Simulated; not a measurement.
# Electron–phonon scattering in Pd-Au-Pd stack of (111) layers, part 2 of 4

How good a conductor is Pd-Au-Pd stack of (111) layers when only phonons scatter, and how much computing does the answer need?

DFT PBE, scalar-relativistic, plane waves, PAW.

So far: Starting point; Relaxation.

## (3) Tight relaxation

Residual forces and stress shift phonon frequencies, so the cell is relaxed again, with tight thresholds and the mesh and smearing of this input.

File input.yaml:

```yaml
crystal:
  lattice:
    - [2.7780497107, 0.0, 0.0]
    - [-1.3890248554, 2.4058616225, 0.0]
    - [0.0, 0.0, 33.22235726]
  atoms:
    - { symbol: Pd, position: [0.0, 0.0, 0.1643351927] }
    - { symbol: Au, position: [0.3333333333, 0.6666666667, 0.2364549252] }
    - { symbol: Pd, position: [0.6666666667, 0.3333333333, 0.3085746577] }
  periodic: [true, true, false]
kpoints:
  mp_grid: { grid: [12, 12, 1] }
hamiltonian:
  xc: pbe
scf:
  occupations: { method: methfessel_paxton, width: 0.2 }
output:
  forces: true
  stress: true
  eigenvalues: true
  write_density: true
  write_potential: true
  elf: true
  volumetric_format: npy
relax:
  adjacent_minimum: "off"
  f_tol: 0.001
  max_steps: 60
  cell: { stress_2d_tol: 0.002 }
```

On the command line:

```sh
dft run input.yaml --threads 4 --pin off --max-ram 16384MiB --backend cpu --events-out ev --progress --plain --runs-dir out
```

Numbers of over 12 decimals in the logs are rounded to 6 here.

Log:

```text
[the first part of the log is left out]
  E_vxc        = -695.739330  (∫ρ·V_xc dr)
  E_paw        = -17208.721376  (= ΣΔE_a)
  E_vpaw       = -1022.719711  (= ΣTr[D̂ρ^β])
  E_aug_tail   = 0.001866  (compensation charges beyond the density's cutoff)
  E_ewald      = 115926.637913
  E_smearing   = 0.027232  (= −TS)
  E_closure    = -0.000000  (closes the sum)
  Σ components = -27094.005243   (vs F -27094.005243, Δ=0.00e0)
--- Forces (eV/Å), atoms counted from 1 ---
  atom   1  Pd     0.00000000     0.00000000    -0.00002589
  atom   2  Au     0.00000000     0.00000000     0.00000000
  atom   3  Pd    -0.00000000    -0.00000000     0.00002589
  max |Σ_I F_I| component: 6.94e-18 eV/Å
--- 2D stress c σ (N/m, compression-positive) ---
        0.000973      -0.000000       0.000000
       -0.000000       0.000973       0.000000
        0.000000       0.000000       0.000000
  P = ½ c Tr σ = 0.0010 N/m
--- Band table (eV; the first three rows and the last of 19) ---
[...]
--- Relaxed structure (5 steps of the walk, 5 accepted, 1 SCFs on fresh bases) ---
[...]
cell:  # Å, volume = 221.6900 Å³
    - [2.775828, 2.8844463075024724e-11, 0]
    - [-1.387914, 2.403937, 0]
    - [0, 0, 33.22235726]
  atoms:
    - { symbol: Pd, position: [0, 0, 0.164200] }
    - { symbol: Au, position: [0.333333, 0.666667, 0.2364549252] }
    - { symbol: Pd, position: [0.666667, 0.333333, 0.308710] }
```

Run time: 21 s. Hardware: 4 threads of Arm Neoverse V1, shared host; peak memory 0.6 GiB.

Little changed from the start: no atom moved by 0.005 Å and no cell edge by 0.1 %.

ELF in the ca plane at fractional y = 0.333, with atoms of Pd within 0.2 Å of it. It is the smooth field of the valence electrons, not physical close to the nuclei.

Ten even steps from '0' (0.00) to '9' (0.53), each cell a mean:
```
00000000001233443323455433589963210000000000
00000000001233333222334334797994210000000000
00000000001233433222333334895895210000000000
00000000001233333222344334798984210000000000
00000000001233444333455433478853210000000000
00000000001234665334677643334433210000000000
00000000001235776434688643333332210000000000
00000000001234665334577543345443210000000000
```
Columns run along c (16.0 Å, from fractional 0.00 to 0.48 of the cell), rows up along a (2.8 Å). Atoms in or near the plane, at fractional coordinates: Pd at (0.31, 0.67).

Electrostatic potential energy in the ca plane at fractional y = 0.333, with atoms of Pd within 0.2 Å of it. With pseudopotentials it is smooth inside the atoms' cores, unlike the true potential.

Ten even steps from '0' (-42 eV) to '9' (0 eV), each cell a mean:
```
99999999999998878999877888620158999999999999
99999999999999989999988998300027999999999999
99999999999999999999989998200017999999999999
99999999999999889999888898400027999999999999
99999999999998777898766788731368999999999999
99999999999997546888633689887789999999999999
99999999999997435888522589988899999999999999
99999999999997546898644689876789999999999999
```
Columns run along c (16.0 Å, from fractional 0.00 to 0.48 of the cell; values clipped at the 3rd and 97th percentile), rows up along a (2.8 Å). Atoms in or near the plane, at fractional coordinates: Pd at (0.31, 0.67).

Valence density in the ca plane at fractional y = 0.333, with atoms of Pd within 0.2 Å of it. It is the smooth field of the valence electrons, not physical close to the nuclei.

Values in e/Å³, 5 rows by 16 columns, each cell a mean:
```
 0  0  0  0  0  0  0  0  0  1  6  0  0  0  0  0
 0  0  0  0  0  0  0  0  0  2 11  1  0  0  0  0
 0  0  0  0  0  0  0  0  0  1  5  0  0  0  0  0
 0  0  0  0  0  1  0  1  1  0  1  0  0  0  0  0
 0  0  0  0  0  1  0  1  1  0  0  0  0  0  0  0
```
Columns run along c (16.0 Å, from fractional 0.00 to 0.48 of the cell), rows up along a (2.8 Å). Atoms in or near the plane, at fractional coordinates: Pd at (0.31, 0.67).

## (4) Phonons: q 2×2×1, k 6×6×1

Couplings are defined for a stable lattice alone, so phonons come first.

File input.yaml:

```yaml
crystal:
  lattice:
    - [2.7758278474, 0.0, 0.0]
    - [-1.3879139237, 2.4039374324, 0.0]
    - [0.0, 0.0, 33.22235726]
  atoms:
    - { symbol: Pd, position: [0.0, 0.0, 0.1642000095] }
    - { symbol: Au, position: [0.3333333333, 0.6666666667, 0.2364549252] }
    - { symbol: Pd, position: [0.6666666667, 0.3333333333, 0.3087098409] }
  periodic: [true, true, false]
kpoints:
  mp_grid: { grid: [6, 6, 1] }
hamiltonian:
  xc: pbe
scf:
  occupations: { method: methfessel_paxton, width: 0.2 }
output:
  eigenvalues: true
phonons:
  method: dfpt
  qmesh: [2, 2, 1]
  temperatures: { t_max: 1000, t_step: 50 }
  qpath:
    path:
      - [0.0, 0.0, 0.0]
      - [0.5, 0.0, 0.0]
      - [0.33333333, 0.33333333, 0.0]
      - [0.0, 0.0, 0.0]
    npoints: 10
```

Log:

```text
Warning: crystal.symmetry: narrowed to the stabiliser of the run's FFT grids — unitary ops 12 → 6. A phonons.method: dfpt run fills in the rows of the dynamical matrix that it does not solve by its symmetry operations, which is exact only for operations that map its FFT grids onto themselves: filled in by any other, the frequencies could depend on the order in which like atoms are typed, or, by more than the grids' own error, on where the crystal sits among the grids' points. Excluded: 6 operations. The run can therefore solve more perturbations, solve them on more k-points, or both, and cost more. [rest of the remark cut]
[...]
Crystal: 3 atoms, lattice volume = 221.690 Å³
Basis set: ecut = 420 eV, 4371 PW (Γ), exchange–correlation on 40×40×450 points (8 copies of the dense FFT grid, shifted against one another)
Bands: 33, of which v1, the nominal top of the filled ones, is band 28 counted from 1 (27 counted from 0)
Symmetry: 12 space group operations
k-points: 7 of 36 (irreducible under 6 space group operations, time reversal used)
[...]
SCF iter   1: F=—  HF=-27093.983903 eV  |F-HF|=—  |Δ(HF+E_count)|=         —  Δρ=3.87e-3  dr2=2.77e-2  ethr=1.77e-3  ⟨swp⟩=15.1  Hψ=1788  notcnv=0
[...]
SCF iter  11: F=-27093.980293 eV  HF=-27093.980293 eV  |F-HF|=4.00e-11  |Δ(HF+E_count)|=  2.95e-10  S|Δr|=    0.00e0  Δρ=2.52e-8  dr2=1.25e-12  ethr=1.00e-12  ⟨swp⟩=19.6  Hψ=1891  notcnv=0
SCF 1 converged in 11 iterations: F = -27093.980293 eV  dr2 = 1.25e-12
[...]
phonons: the bands overlap, so this run is a metal and interpolates without the dipole-dipole term. If the crystal is really an insulator or semiconductor, its LO-TO splitting is missing
NSCF: frozen V_eff on 7 k-points
WARN: eigensolver did not converge (k=4): 1 band(s) unlocked after 2 eigensolves, warm-restarted (20 sweeps on the last) at ethr=2.69e-12 eV (storage-precision floor; scheduled 1.00e-12 eV) (lowest unlocked band 32, counted from 0; max residual 9.86e-6 eV among the unlocked bands, 9.86e-6 eV over every band; other slots of this pass that fall short are told together in one closing line; warning suppressed until the next SCF loop or pass starts)
WARN: eigensolver did not converge in 2 slots of this pass, the one above among them; of largest residual over every band (k=5): 1 band(s) unlocked (lowest unlocked band 32, counted from 0; max residual 1.65e-5 eV among the unlocked bands, 1.65e-5 eV over every band); of lowest unlocked band (k=4): band 32
[...]
DFPT response loops at q = (0, 0, 0) (fractional): preconditioner auto → none (partly filled bands, converged f_vac=0.742); β = 0.50; Broyden in place of MSR1
[...]
SCF converged after 11 iterations
Stability not checked: this state was not tested for a lower state beside it, because cold or Methfessel-Paxton smearing, or corrected tetrahedra, fill the levels in a way that the test cannot read (fill_not_monotonic; see scf.lower_state_search)
Free energy (F): -27093.980293 eV
[...]
Internal energy: -27093.988223 eV  (E = F + TS)
E sigma→0 (E₀):  -27093.982275 eV
Entropy (-TS):   0.007930 eV (2.643 meV/atom)
Fermi energy:    -5.336450 eV
[...]
--- Band table (eV; the first three rows and the last of 7) ---
  k-point 0: bands = [... 24 lower, -6.9514, -5.5863, -5.5863, -5.4389, -5.4154, -5.4154, -4.1124, -0.2423, ... 1 higher]
  k-point 1: bands = [... 24 lower, -6.5808, -6.4679, -6.1479, -5.6800, -5.4768, -4.2673, -2.2524, 0.3979, ... 1 higher]
  k-point 2: bands = [... 24 lower, -5.9062, -5.6253, -5.4730, -5.4139, -4.8951, -2.6050, 0.5730, 2.2902, ... 1 higher]
  k-point 6: bands = [... 24 lower, -6.1383, -5.7086, -5.7086, -0.7312, 0.8478, 0.8478, 1.9024, 3.0896, ... 1 higher]
--- Phonons (Γ-DFPT): 6 representative perturbations + reference (Σ response iterations 39) ---
  ASR residual: 5.065e-5 → 0.000e0 eV/Å²; symmetrization residual: 4.775e-5 eV/Å²
  The last average, over the group as it would stand without the narrowing to the FFT grids, took up to 3.204e-5 eV/Å² of the zone centre's force constants
  ASR residual per site (eV/Å²): 3.98e-5 5.07e-5 2.47e-5
  Γ frequencies (cm⁻¹): 0.00 0.00 0.00 25.60 25.60 48.37 48.37 100.06 145.82
--- Phonons (arbitrary-q DFPT): 2 irreducible q on the 2×2×1 mesh ---
  q = [0.0000, 0.0000, 0.0000] (star 1, of the zone-centre solve; hermiticity 1.19e-5, symmetrization 1.71e-12, taken by the last average 4.00e-6): -0.00 -0.00 0.00 25.60 25.60 48.37 48.37 100.06 145.82
  q = [0.0000, -0.5000, 0.0000] (star 3, 9 solved perturbations on 13 of 36 k-point pairs; hermiticity 4.04e-6, symmetrization 2.37e-6, taken by the last average 1.35e-6): 64.34 90.76 102.72 105.57 122.29 125.88 165.95 171.96 188.80
  sum rule: each row above includes the acoustic sum rule's correction from the zone centre's row sums; it moved no ω² by more than (0.32 cm⁻¹)²
  mesh force constants: q→R imaginary residual 1.05e-17; ASR residual 5.065e-5 → 0.000e0 eV/Å²; symmetrization residual 8.882e-15 eV/Å²
  interpolated dispersion: 31 rows × 9 modes
  density of states and harmonic sums: on the 26×26×1 q-mesh, interpolated from the force constants of a 2×2×1 supercell (no non-analytic term)
  largest difference from the sums on the solved wave vectors: F 1.14e-1 eV, S 1.74e-4 and C_V 6.04e-5 eV/K
  zero-point energy: 0.062518 eV/cell   skipped modes (ω ≤ 0): 7, of them read as no rigid motion or as one in doubt: 4 (4.438e-2 modes/cell left out, lowest -11.64 cm⁻¹)   left out of the sums: 5.42e-3 of the cell's modes: C_V's classical limit lies that fraction below 3 k_B per atom; for a crystal, a wire or a layer, F and S can be off by more, and a phonons.interpolated_qmesh denser along its periods is the remedy for the sampling
```

Elapsed: 66 s, on 4 threads; peak memory 0.89 GiB; 3.9 min of CPU time.

In the SCF lines HF is the Harris–Foulkes energy and dr2 the Hartree energy of the density residual, in eV; the loop may stop once dr2 is under the threshold and the program's other checks hold. Hψ counts applications of the Hamiltonian.

Numbers from this step:

```
zero point energy                                                              : 0.06252 eV/cell
share of imaginary modes in the plain interpolation between solved wavevectors : 0.0045
highest frequency, solved or plainly interpolated                              : 188.8 cm⁻¹
```

Solved on the 2×2×1 mesh alone; all other wavevectors are interpolated. Phonon branches along the path, in cm⁻¹:

```tsv
point	branch 1	branch 2	branch 3	branch 4	branch 5	branch 6	branch 7	branch 8	branch 9
Γ	0	0	0	26	26	48	48	100	146
halfway	36	66	90	92	93	116	120	138	141
M	64	91	103	106	122	126	166	172	189
halfway	66	95	102	122	136	138	164	169	181
K	71	97	97	151	151	155	161	163	163
halfway	41	83	93	103	104	123	130	141	148
Γ	0	0	0	26	26	48	48	100	146
```

The phonon branches as a text plot (rows in cm⁻¹):

```
    185 |                 **********
    176 |               **          **
    168 |             *******************  *******
    160 |           ******          ****************
    151 |             **             ********  *******
    143 |*************              ****   ****   ****   ********
    134 |         ****          **** *       *****    ***
    126 |       **        ********  *          *******
    118 |         **********      **              **     **
    109 |     **      ************                    ***
    101 |*****  **  ******************************  **     ******
     93 |         ****    ***************      ************
     84 |     ****    ****                          *******
     76 |     ****  **                                   ****
     68 |   ****  **        *******************       *******
     59 |   ******      ****                   ***         *****
     51 |*****        **                          **     ********
     43 | ******    **                              **       ***
     34 | **      **                                  ***  *****
     26 |*****  **                                           ****
     17 | **  **                                         **  ***
      9 |
      1 |*                                                 **   *
     -8 | ****                                               ***
         Γ                   M           K                      Γ
```

Among the solved wavevectors the lowest mode, translations apart, is 25.6 cm⁻¹, so these are real on this k mesh.

(Part 2 of 4 ends here.)

[Logs are printed without paths, hosts, clocks, repeated set-up lines and the standing remarks that a program may print on its own settings, such as how far it seeks lower states.]

[Hosts, paths, dates, database ids (printed as entryN), source tags and the programs' standing remarks are cut or masked in the printed files.]
